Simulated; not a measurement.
**How the conductance of Fe/GaP/Pt changes with thickness**

How fast does the current through Fe/GaP/Pt fall with each added layer? The lower electrode is Fe bcc(001) sqrt2 x sqrt2, the upper one Pt fcc(001) sqrt2 x sqrt2; the barrier is GaP zinc blende(001) (Ga and Ga faces). In the first transport cell, after relaxation, the nearest pair of electrode and barrier is Fe–Ga at 2.50 Å, at a slant, at the lower face and Pt–Ga at 2.49 Å, at a slant, at the upper one. All share a net of side 4.002 Å, which strains the lower electrode by +0.0 %, the upper one by +0.8 % and the barrier by +2.7 %, against typed lattice constants near PBE's. The first steps treat the bulk electrodes alone.

Method: PBE DFT, plane waves, PAW files, in the first sound run; inputs show where later runs differ.

## Step 1: Starting point

Symmetry: Im-3m, No. 229, cubic system. The conventional cell has a = 2.830 Å, b = 2.830 Å, c = 2.830 Å, α = 90.00°, β = 90.00°, γ = 90.00°. Nearest to Fe lie 8 Fe at 2.45 Å.

## Step 2: The strained electrode, electrode Fe bcc(001) sqrt2 x sqrt2, k-mesh 8×8×11

The electrode is held to the junction's net and relaxed along the normal; its spacing is used for the ideal lead layers.

File input.yaml:

```yaml
crystal:
  lattice:
    - [4.002, 0.0, 0.0]
    - [0.0, 4.002, 0.0]
    - [0.0, 0.0, 2.8301110632]
  atoms:
    - { symbol: Fe, position: [0.0, 0.0, 0.0], spin: 2.4 }
    - { symbol: Fe, position: [0.5, 0.5, 0.0], spin: 2.4 }
    - { symbol: Fe, position: [0.5, 0.0, 0.5], spin: 2.4 }
    - { symbol: Fe, position: [0.0, 0.5, 0.5], spin: 2.4 }
magnetization:
  spin_polarized: true
kpoints:
  mp_grid: { grid: [8, 8, 11] }
scf:
  occupations: { method: fermi_dirac, width: 0.1 }
  max_iter: 150
hamiltonian:
  xc: pbe
relax:
  f_tol: 0.01
  max_steps: 40
  cell: { fix: [a, b, angles] }
```

Started as:

```bash
dft run input.yaml --threads 8 --pin off --max-ram 40960MiB --backend cuda --events-out ev --progress --plain --runs-dir out --max-vram 78GiB
```

Numbers of over 12 decimals in the logs are rounded to 6 here.

Log:

```text
Engine: dft, aarch64-unknown-linux-gnu
Pseudopotentials: kind: paw
Pseudopotential: Fe, paw, valence charge 16, recommended cutoff 420 eV (normal), Fe.paw
Functional definition: PBE
  parameter kappa = 0.804
  parameter beta = 0.066725
  exchange = pbe_x(kappa = kappa, mu = beta*pi^2/3)
  correlation = pbe_c(beta = beta)
[...]
Crystal: 4 atoms, lattice volume = 45.327 Å³
Basis set: ecut = 420 eV, 889 PW (Γ), exchange–correlation on 54×54×40 points (8 copies of the dense FFT grid, shifted against one another)
Bands: 45, of which v1, the nominal top of the filled ones, is band 32 counted from 1 (31 counted from 0)
Symmetry: 64 space group operations
Space group: I4/mmm (ITA 139), of the structure as read, at distance tolerance 3.6e-5 Å
Magnetic group: BNS 139.531 (UNI 1191), of the structure as read, at distance tolerance 3.6e-5 Å
k-points: 90 of 704
Non-local potential: Fe, projectors of the file, l = 0: 3, l = 1: 2, l = 2: 3, l = 3: 1
PAW form: soft (Blöchl's): semilocal exchange-correlation on the pseudo side does not see the compensation charge
PAW one-centre angular grid: Fe, 590 points (default); XC on 64 Gauss nodes
Initial density: superposition of atomic densities (chi_scale 0.1, normalization cell)
Starting moments: Σ|m| = 9.6 μB on 4 of 4 sites
Initial wavefunctions: pseudopotential atomic-orbital guess
[...]
Functional: x = pbe(κ = 0.804, μ = 0.219515), c = pbe(β = 0.066725)
SCF iter   1: F=—  HF=-17921.889082 eV  |F-HF|=—  |Δ(HF+E_count)|=         —  Δρ=8.16e-2 (↑5.83e-2 ↓8.16e-2)  dr2=5.28e0  dr2_m=2.75e-1  M=8.626 μB ∫|m|=8.766 μB  β_m=0.30  ethr=3.10e-3  ⟨swp⟩=4.6  Hψ=26049  notcnv=0
Mixer restart at iter 1: flushing history
preconditioner: auto → Kerker (q_TF=auto, 2.890 Å⁻¹)  [metal: Δε(μ)=0.009 eV  Ē_g=7.967 eV  σ=0.100 eV  W_gap=0.02  n_scr=18 (ndim 8)  ℏωp=31.2 eV  f_vac=0.000  D(μ)=3.43/eV (n_scr^D=38)]
spin=Collinear: Kerker preconditioning applied to the charge; magnetization (m = ρ↑ − ρ↓) channel mixes plain (no charge-response kernel on spin).
SCF iter   2: F=—  HF=-17920.142306 eV  |F-HF|=—  |Δ(HF+E_count)|=    1.75e0  Δρ=4.30e-2 (↑1.41e-2 ↓4.30e-2)  dr2=7.09e-1  dr2_m=2.10e-1  M=8.706 μB ∫|m|=8.924 μB  β_m=0.39  ethr=3.10e-3  ⟨swp⟩=2.6  Hψ=14249  notcnv=0  defer=120
[...]
SCF iter   4: F=—  HF=-17921.902741 eV  |F-HF|=—  |Δ(HF+E_count)|=         —  Δρ=1.38e-2 (↑1.38e-2 ↓3.56e-3)  dr2=7.81e-2  dr2_m=1.49e-2  M=8.705 μB ∫|m|=9.121 μB  β_m=0.63  ethr=2.30e-5  ⟨swp⟩=2.2  Hψ=16288  notcnv=0  defer=120
Mixer restart at iter 4: flushing history
SCF iter   5: F=—  HF=-17921.990508 eV  |F-HF|=—  |Δ(HF+E_count)|=   8.78e-2  Δρ=2.32e-3 (↑2.21e-3 ↓2.32e-3)  dr2=3.61e-3  dr2_m=5.81e-4  M=8.638 μB ∫|m|=9.075 μB  β_m=0.65  ethr=2.30e-5  ⟨swp⟩=2.1  Hψ=16830  notcnv=0  defer=120
[...]
SCF iter  12: F=-17922.002778 eV  HF=-17922.002778 eV  |F-HF|=3.64e-12  |Δ(HF+E_count)|=  2.69e-10  Δρ=7.19e-8 (↑6.39e-8 ↓7.19e-8)  dr2=2.75e-12  dr2_m=1.68e-13  M=8.633 μB ∫|m|=9.093 μB  ethr=4.82e-12  ⟨swp⟩=1.1  Hψ=22372  notcnv=0
SCF 1 converged in 12 iterations: F = -17922.002778 eV  dr2 = 2.75e-12
  greatest PAW one-centre occupation: 1.001 electrons in one spin orbital (limit 2), on the Fe atom at site 3 (counted from 0), in its partial waves of l = 1
relax step   1: F+E_penalty+E_count = -17922.00277774 eV  Δ(F+E_penalty+E_count) = +0.000e0 eV  max|allowed force component| = 2.827e-27 eV/Å  Δτ_max = 0.0000 Å  P = +0.416 GPa  Ω = 45.327 Å³  fix = [a, b, alpha, beta, gamma]  reactions: a +0.374, b +0.374 GPa  (12 SCF iters, dr2 threshold 1.00e-7 eV, accepted)
[...]
Crystal: 4 atoms, lattice volume = 45.373 Å³
[...]
Starting moments: Σ|m| = 9.6 μB on 4 of 4 sites; this step starts from the density that it was given
[...]
iter 1 solved again at ethr=6.92e-8 eV; its pass at ethr=3.10e-3 eV (dr2=4.43e-5 eV) is discarded
SCF iter   1: F=—  HF=-17922.002865 eV  |F-HF|=—  |Δ(HF+E_count)|=         —  Δρ=4.45e-4 (↑4.45e-4 ↓1.32e-4)  dr2=4.86e-5  dr2_m=2.89e-5  M=8.641 μB ∫|m|=9.101 μB  β_m=0.65  ethr=6.92e-8  ⟨swp⟩=2.0  Hψ=32064  notcnv=0
preconditioner: auto → none  [metal: Δε(μ)=0.002 eV  Ē_g=8.062 eV  σ=0.100 eV  W_gap=0.01  n_scr=4 (ndim 8)  ℏωp=31.2 eV  f_vac=0.000  D(μ)=3.82/eV (n_scr^D=46)]
[...]
SCF 2 converged in 6 iterations: F = -17922.002852 eV  dr2 = 9.44e-8
relax step   2: F+E_penalty+E_count = -17922.00285186 eV  Δ(F+E_penalty+E_count) = -7.412e-5 eV  max|allowed force component| = 9.694e-27 eV/Å  Δτ_max = 0.0000 Å  P = +0.219 GPa  Ω = 45.373 Å³  energy of the carried Pulay correction = -2.802e-5 eV  fix = [a, b, alpha, beta, gamma]  reactions: a +0.219, b +0.219 GPa  (6 SCF iters, dr2 threshold 4.00e-7 eV, accepted)
[...]
SCF 3 converged in 6 iterations: F = -17922.002855 eV  dr2 = 6.01e-8
relax step   3: F+E_penalty+E_count = -17922.00285478 eV  Δ(F+E_penalty+E_count) = -2.924e-6 eV  max|allowed force component| = 1.843e-26 eV/Å  Δτ_max = 0.0000 Å  P = +0.068 GPa  Ω = 45.408 Å³  energy of the carried Pulay correction = -4.972e-5 eV  fix = [a, b, alpha, beta, gamma]  reactions: a +0.101, b +0.101 GPa  (6 SCF iters, dr2 threshold 1.19e-7 eV, accepted)
[...]
SCF 4 converged in 6 iterations: F = -17922.002907 eV  dr2 = 2.95e-12
relax step   4: F+E_penalty+E_count = -17922.00290698 eV  Δ(F+E_penalty+E_count) = -5.220e-5 eV  max|allowed force component| = 3.787e-28 eV/Å  Δτ_max = 0.0000 Å  P = +0.070 GPa  Ω = 45.408 Å³  fix = [a, b, alpha, beta, gamma]  reactions: a +0.103, b +0.103 GPa  stress off target by 3.94e-3 GPa on what of the cell is left free  SCF on the basis re-selected at this cell (its energy is not comparable with the rows above)  (6 SCF iters)
[...]
SCF converged after 6 iterations
Magnetization: 8.6441 μB (36.3221 up, 27.6779 down)
Absolute magnetization: 9.1062 μB (∫|ρ↑−ρ↓|, with the PAW one-centre terms)
Spin contamination: 0.1476 ħ² per cell (⟨S²⟩ above its minimum at these occupations)
Per-site moments (μB) at R_I (Å): [(2.207259, 1.011553), (2.207259, 1.011553), (2.207259, 1.011553), (2.207259, 1.011553)]
Free energy (F): -17922.002907 eV
Harris-Foulkes:  -17922.002907 eV  (|F-HF|=3.64e-12)
Internal energy: -17921.878110 eV  (E = F + TS)
E sigma→0 (E₀):  -17921.940509 eV
Entropy (-TS):   -0.124797 eV (-31.199 meV/atom)
Fermi energy:    18.573127 eV
--- Per-component energies (eV) ---
  E_band       = -845.463372
  E_kinetic    = 1402.255778
  E_local      = -8252.165136  (includes V_loc(G=0)·N_el)
  E_nonlocal   = 873.349786
  E_hartree    = 3466.688037
  E_xc         = -471.787736
  E_vxc        = -607.535733  (∫ρ·V_xc dr)
  E_paw        = -5464.817088  (= ΣΔE_a)
  E_vpaw       = -1194.748315  (= ΣTr[D̂ρ^β])
  E_aug_tail   = 0.003971  (compensation charges beyond the density's cutoff)
  E_ewald      = -9475.405722
  E_smearing   = -0.124797  (= −TS)
  E_closure    = -0.000000  (closes the sum)
  Σ components = -17922.002907   (vs F -17922.002907, Δ=0.00e0)
--- Forces (eV/Å), atoms counted from 1 ---
  atom   1  Fe    -0.00000000     0.00000000    -0.00000000
  atom   2  Fe    -0.00000000     0.00000000    -0.00000000
  atom   3  Fe     0.00000000    -0.00000000     0.00000000
  atom   4  Fe    -0.00000000     0.00000000     0.00000000
  max |Σ_I F_I| component: 5.05e-28 eV/Å
--- Stress (GPa, compression-positive) ---
        0.102659      -0.000000      -0.000000
       -0.000000       0.102659       0.000000
       -0.000000       0.000000       0.003943
  P = ⅓ Tr σ = 0.0698 GPa (0.698 kbar)
--- Band table (eV; the first three rows and the last of 180) ---
  k-point 0 ↑: bands = [... 28 lower, 17.5546, 17.5546, 17.6736, 17.6736, 18.7077, 18.7126, 18.7126, 18.9875, ... 9 higher]
  k-point 1 ↑: bands = [... 28 lower, 17.5692, 17.5692, 17.6764, 17.6764, 17.9575, 17.9575, 18.5670, 18.5670, ... 9 higher]
  k-point 2 ↑: bands = [... 28 lower, 17.1653, 17.5972, 17.6072, 17.6072, 17.6841, 17.6841, 18.1932, 18.1932, ... 9 higher]
  k-point 89 ↓: bands = [... 28 lower, 20.0571, 20.0571, 20.0571, 20.0571, 20.5871, 20.5871, 20.5871, 20.5871, ... 9 higher]
--- Relaxed structure (3 steps of the walk, 3 accepted, 1 SCFs on fresh bases) ---
  F+E_penalty+E_count = -17922.00290698 eV   max|allowed force component| = 3.787e-28 eV/Å   (the final SCF, on the basis selected at the relaxed cell)
  cell:  # Å, volume = 45.4079 Å³
    - [4.002, 0, 0]
    - [0, 4.002, 0]
    - [0, 0, 2.835158]
  atoms:
    - { symbol: Fe, position: [0, 0, 0] }
    - { symbol: Fe, position: [0.5, 0.5, 0] }
    - { symbol: Fe, position: [0.5, 0, 0.5] }
    - { symbol: Fe, position: [0, 0.5, 0.5] }
```

The job ended after 4.9 s (1 × NVIDIA GB200 with 8 threads of Arm Neoverse V2, shared host; peak memory 1.1 GiB; 19 s of CPU time).

The steps of the relaxation:

| step | energy less that of the first step (eV) | largest force component (eV/Å) | pressure (GPa) | volume (Å³) |
| --- | --- | --- | --- | --- |
| 1 | 0.0000 | 0.0000 | 0.42 | 45.33 |
| 2 | -0.0001 | 0.0000 | 0.22 | 45.37 |
| 3 | -0.0001 | 0.0000 | 0.07 | 45.41 |
| 4 | -0.0001 | 0.0000 | 0.07 | 45.41 |

The log counts 1 steps on a newly chosen plane-wave basis, not all of them marked here; energy and pressure can jump at such steps.

The run keeps the 64 symmetry operations that it works with, so distortions that break them were not tested.

| cell as run | before | after | change |
| --- | --- | --- | --- |
| a (Å) | 4.002 | 4.002 | +0.0 % |
| b (Å) | 4.002 | 4.002 | +0.0 % |
| c (Å) | 2.830 | 2.835 | +0.2 % |
| volume (Å³/atom) | 11.33 | 11.35 | +0.2 % |

Numbers from this step:

* free energy: -17922.0029 eV
* Fermi energy: 18.57 eV
* total moment: 8.644 μB
* absolute moment: 9.106 μB
* pressure: 0.06975 GPa

## Step 3: Layer spacing of the electrode, electrode Pt fcc(001) sqrt2 x sqrt2, k-mesh 8×8×8

System of this step: Pt. Symmetry: I4/mmm, No. 139, tetragonal system. Conventional cell: a = 2.830 Å, b = 2.830 Å, c = 3.948 Å, α = 90.00°, β = 90.00°, γ = 90.00°. Pt has 12 Pt at 2.81 to 2.83 Å nearest.

The electrode is held to the junction's net and relaxed along the normal; its spacing is used for the ideal lead layers.

input.yaml, the sections that differ from step 2:

```yaml
crystal:
  lattice:
    - [4.002, 0.0, 0.0]
    - [0.0, 4.002, 0.0]
    - [0.0, 0.0, 3.9476]
  atoms:
    - { symbol: Pt, position: [0.0, 0.0, 0.0] }
    - { symbol: Pt, position: [0.5, 0.5, 0.0] }
    - { symbol: Pt, position: [0.5, 0.0, 0.5] }
    - { symbol: Pt, position: [0.0, 0.5, 0.5] }
kpoints:
  mp_grid: { grid: [8, 8, 8] }
# scf, hamiltonian, relax: as in step 2
# magnetization: removed
```

Log:

```text
[...]
Crystal: 4 atoms, lattice volume = 63.225 Å³
Basis set: ecut = 420 eV, 1229 PW (Γ), exchange–correlation on 54×54×54 points (8 copies of the dense FFT grid, shifted against one another)
Bands: 44, of which v1, the nominal top of the filled ones, is band 36 counted from 1 (35 counted from 0)
Symmetry: 64 space group operations
[...]
k-points: 75 of 512
[...]
SCF iter   1: F=—  HF=-50092.172354 eV  |F-HF|=—  |Δ(HF+E_count)|=         —  Δρ=3.36e-3  dr2=1.36e-3  ethr=1.77e-3  ⟨swp⟩=5.5  Hψ=11102  notcnv=0
[...]
SCF iter   2: F=—  HF=-50092.176340 eV  |F-HF|=—  |Δ(HF+E_count)|=   3.99e-3  Δρ=1.87e-3  dr2=4.45e-4  ethr=1.88e-6  ⟨swp⟩=3.0  Hψ=7169  notcnv=0
[...]
SCF iter   6: F=-50092.177510 eV  HF=-50092.177510 eV  |F-HF|=3.64e-11  |Δ(HF+E_count)|=   1.38e-8  Δρ=2.23e-6  dr2=2.43e-9  ethr=1.26e-10  ⟨swp⟩=2.3  Hψ=9668  notcnv=0
SCF 1 converged in 6 iterations: F = -50092.177510 eV  dr2 = 2.43e-9
[...]
relax step   1: F+E_penalty+E_count = -50092.17751010 eV  Δ(F+E_penalty+E_count) = +0.000e0 eV  max|allowed force component| = 2.524e-26 eV/Å  Δτ_max = 0.0000 Å  P = -2.188 GPa  Ω = 63.225 Å³  fix = [a, b, alpha, beta, gamma]  reactions: a -2.604, b -2.604 GPa  (6 SCF iters, dr2 threshold 1.00e-7 eV, accepted)
[...]
Crystal: 4 atoms, lattice volume = 62.624 Å³
[...]
SCF iter   2: F=—  HF=-50092.177381 eV  |F-HF|=—  |Δ(HF+E_count)|=   3.33e-4  Δρ=9.44e-4  dr2=1.56e-4  ethr=7.51e-7  ⟨swp⟩=1.0  Hψ=3300  notcnv=0
[...]
SCF iter   6: F=-50092.177462 eV  HF=-50092.177462 eV  |F-HF|=5.82e-11  |Δ(HF+E_count)|=   1.86e-9  Δρ=8.46e-7  dr2=3.46e-10  ethr=8.68e-12  ⟨swp⟩=1.0  Hψ=8136  notcnv=0
SCF 2 converged in 6 iterations: F = -50092.177462 eV  dr2 = 3.46e-10
relax step   2: F+E_penalty+E_count = -50092.17746195 eV  Δ(F+E_penalty+E_count) = +4.815e-5 eV  max|allowed force component| = 3.211e-26 eV/Å  Δτ_max = 0.0000 Å  P = +0.142 GPa  Ω = 62.624 Å³  energy of the carried Pulay correction = +2.646e-4 eV  fix = [a, b, alpha, beta, gamma]  (6 SCF iters, dr2 threshold 4.00e-7 eV, rejected (line search))
[...]
Crystal: 4 atoms, lattice volume = 62.944 Å³
[...]
SCF iter   7: F=-50092.178844 eV  HF=-50092.178844 eV  |F-HF|=1.46e-11  |Δ(HF+E_count)|=  2.91e-11  Δρ=9.01e-8  dr2=2.69e-12  ethr=1.00e-12  ⟨swp⟩=4.0  Hψ=10286  notcnv=0
SCF 3 converged in 7 iterations: F = -50092.178844 eV  dr2 = 2.69e-12
relax step   3: F+E_penalty+E_count = -50092.17884411 eV  Δ(F+E_penalty+E_count) = -1.334e-3 eV  max|allowed force component| = 3.534e-28 eV/Å  Δτ_max = 0.0000 Å  P = -1.121 GPa  Ω = 62.944 Å³  energy of the carried Pulay correction = +1.232e-4 eV  fix = [a, b, alpha, beta, gamma]  reactions: a -1.671, b -1.671 GPa  (7 SCF iters, accepted)
[...]
SCF iter   1: F=—  HF=-50092.178450 eV  |F-HF|=—  |Δ(HF+E_count)|=         —  Δρ=1.60e-5  dr2=2.71e-8  ethr=1.32e-8  ⟨swp⟩=4.3  Hψ=20947  notcnv=0
[...]
SCF iter   2: F=—  HF=-50092.178714 eV  |F-HF|=—  |Δ(HF+E_count)|=   2.64e-4  Δρ=8.11e-6  dr2=6.46e-9  ethr=3.77e-11  ⟨swp⟩=2.3  Hψ=5833  notcnv=0
[...]
SCF iter   8: F=-50092.178714 eV  HF=-50092.178714 eV  |F-HF|=1.46e-11  |Δ(HF+E_count)|=    0.00e0  Δρ=1.72e-10  dr2=1.52e-17  ethr=1.00e-12  ⟨swp⟩=1.0  Hψ=6900  notcnv=0
SCF 4 converged in 8 iterations: F = -50092.178714 eV  dr2 = 1.52e-17
relax step   4: F+E_penalty+E_count = -50092.17871390 eV  Δ(F+E_penalty+E_count) = +1.302e-4 eV  max|allowed force component| = 4.694e-29 eV/Å  Δτ_max = 0.0000 Å  P = -1.119 GPa  Ω = 62.944 Å³  fix = [a, b, alpha, beta, gamma]  reactions: a -1.670, b -1.670 GPa  stress off target by 1.73e-2 GPa on what of the cell is left free  SCF on the basis re-selected at this cell (its energy is not comparable with the rows above)  (8 SCF iters)
basis re-selected at this cell: Δ(F+E_penalty+E_count) = +1.302e-4 eV, ΔP = +0.002 GPa vs the last step (what re-selecting the basis moved, of the pressure what is left beyond the Pulay correction that the steps carried, after the strain that the cell walked since its last selection, with what the two solves' SCF thresholds leave and, on support functions, any second-order correction that the steps lacked; it is no m [...]
SCF converged after 8 iterations
Free energy (F): -50092.178714 eV
[...]
Internal energy: -50091.947548 eV  (E = F + TS)
E sigma→0 (E₀):  -50092.063131 eV
Entropy (-TS):   -0.231166 eV (-57.792 meV/atom)
Fermi energy:    22.109052 eV
[...]
--- Stress (GPa, compression-positive) ---
       -1.669614       0.000000       0.000000
        0.000000      -1.669614      -0.000000
        0.000000      -0.000000      -0.017285
  P = ⅓ Tr σ = -1.1188 GPa (-11.188 kbar)
--- Band table (eV; the first three rows and the last of 75) ---
  k-point 0: bands = [... 32 lower, 22.4730, 22.5687, 22.5687, 22.6358, 22.6358, 23.8459, 23.8459, 24.1875, ... 4 higher]
  k-point 1: bands = [... 32 lower, 22.0255, 22.3057, 22.3057, 22.4735, 22.4735, 23.1669, 25.0709, 25.0709, ... 4 higher]
  k-point 2: bands = [... 32 lower, 21.3401, 21.6503, 21.6503, 21.8290, 22.4749, 22.4749, 26.8085, 26.8085, ... 4 higher]
  k-point 74: bands = [... 32 lower, 22.0880, 22.0880, 22.0880, 22.0880, 22.1888, 22.1888, 22.1888, 22.1888, ... 4 higher]
--- Relaxed structure (3 steps of the walk, 2 accepted, 1 SCFs on fresh bases) ---
[...]
cell:  # Å, volume = 62.9443 Å³
    - [4.002, 0, 0]
    - [0, 4.002, 0]
    - [0, 0, 3.930085]
  atoms:
    - { symbol: Pt, position: [0, 0, 0] }
    - { symbol: Pt, position: [0.5, 0.5, 0] }
    - { symbol: Pt, position: [0.5, 0, 0.5] }
    - { symbol: Pt, position: [0, 0.5, 0.5] }
```

Elapsed: 1.9 s, on 1 × NVIDIA GB200 with 8 threads; peak memory 1.1 GiB.

Relaxation path:

| step | energy less that of the first step (eV) | largest force component (eV/Å) | pressure (GPa) | volume (Å³) |
| --- | --- | --- | --- | --- |
| 1 | 0.0000 | 0.0000 | -2.19 | 63.22 |
| 2 | 0.0000 | 0.0000 | 0.14 | 62.62 |
| 3 | -0.0013 | 0.0000 | -1.12 | 62.94 |
| 4* | -0.0012 | 0.0000 | -1.12 | 62.94 |

Relaxation steps marked * repeat the geometry before them on a plane-wave basis chosen anew for their cell, so energy and pressure can jump there. Relaxation step 2 was tried and not accepted.

The run keeps the 64 symmetry operations that it works with, so distortions that break them were not tested.

| cell as run | before | after | change |
| --- | --- | --- | --- |
| a (Å) | 4.002 | 4.002 | +0.0 % |
| b (Å) | 4.002 | 4.002 | +0.0 % |
| c (Å) | 3.948 | 3.930 | -0.4 % |
| volume (Å³/atom) | 15.81 | 15.74 | -0.4 % |

Numbers from this step:

```yaml
free_energy: -50092.1787 eV
fermi_energy: 22.11 eV
pressure: -1.119 GPa
```

The cell shrank by 0.4 % in volume.

(Continued in part 2 of 6.)

[Logs are printed without paths, hosts, clocks, repeated set-up lines and the standing remarks that a program may print on its own settings, such as how far it seeks lower states.]

[Hosts, paths, dates, database ids (printed as entryN), source tags and the programs' standing remarks are cut or masked in the printed files.]
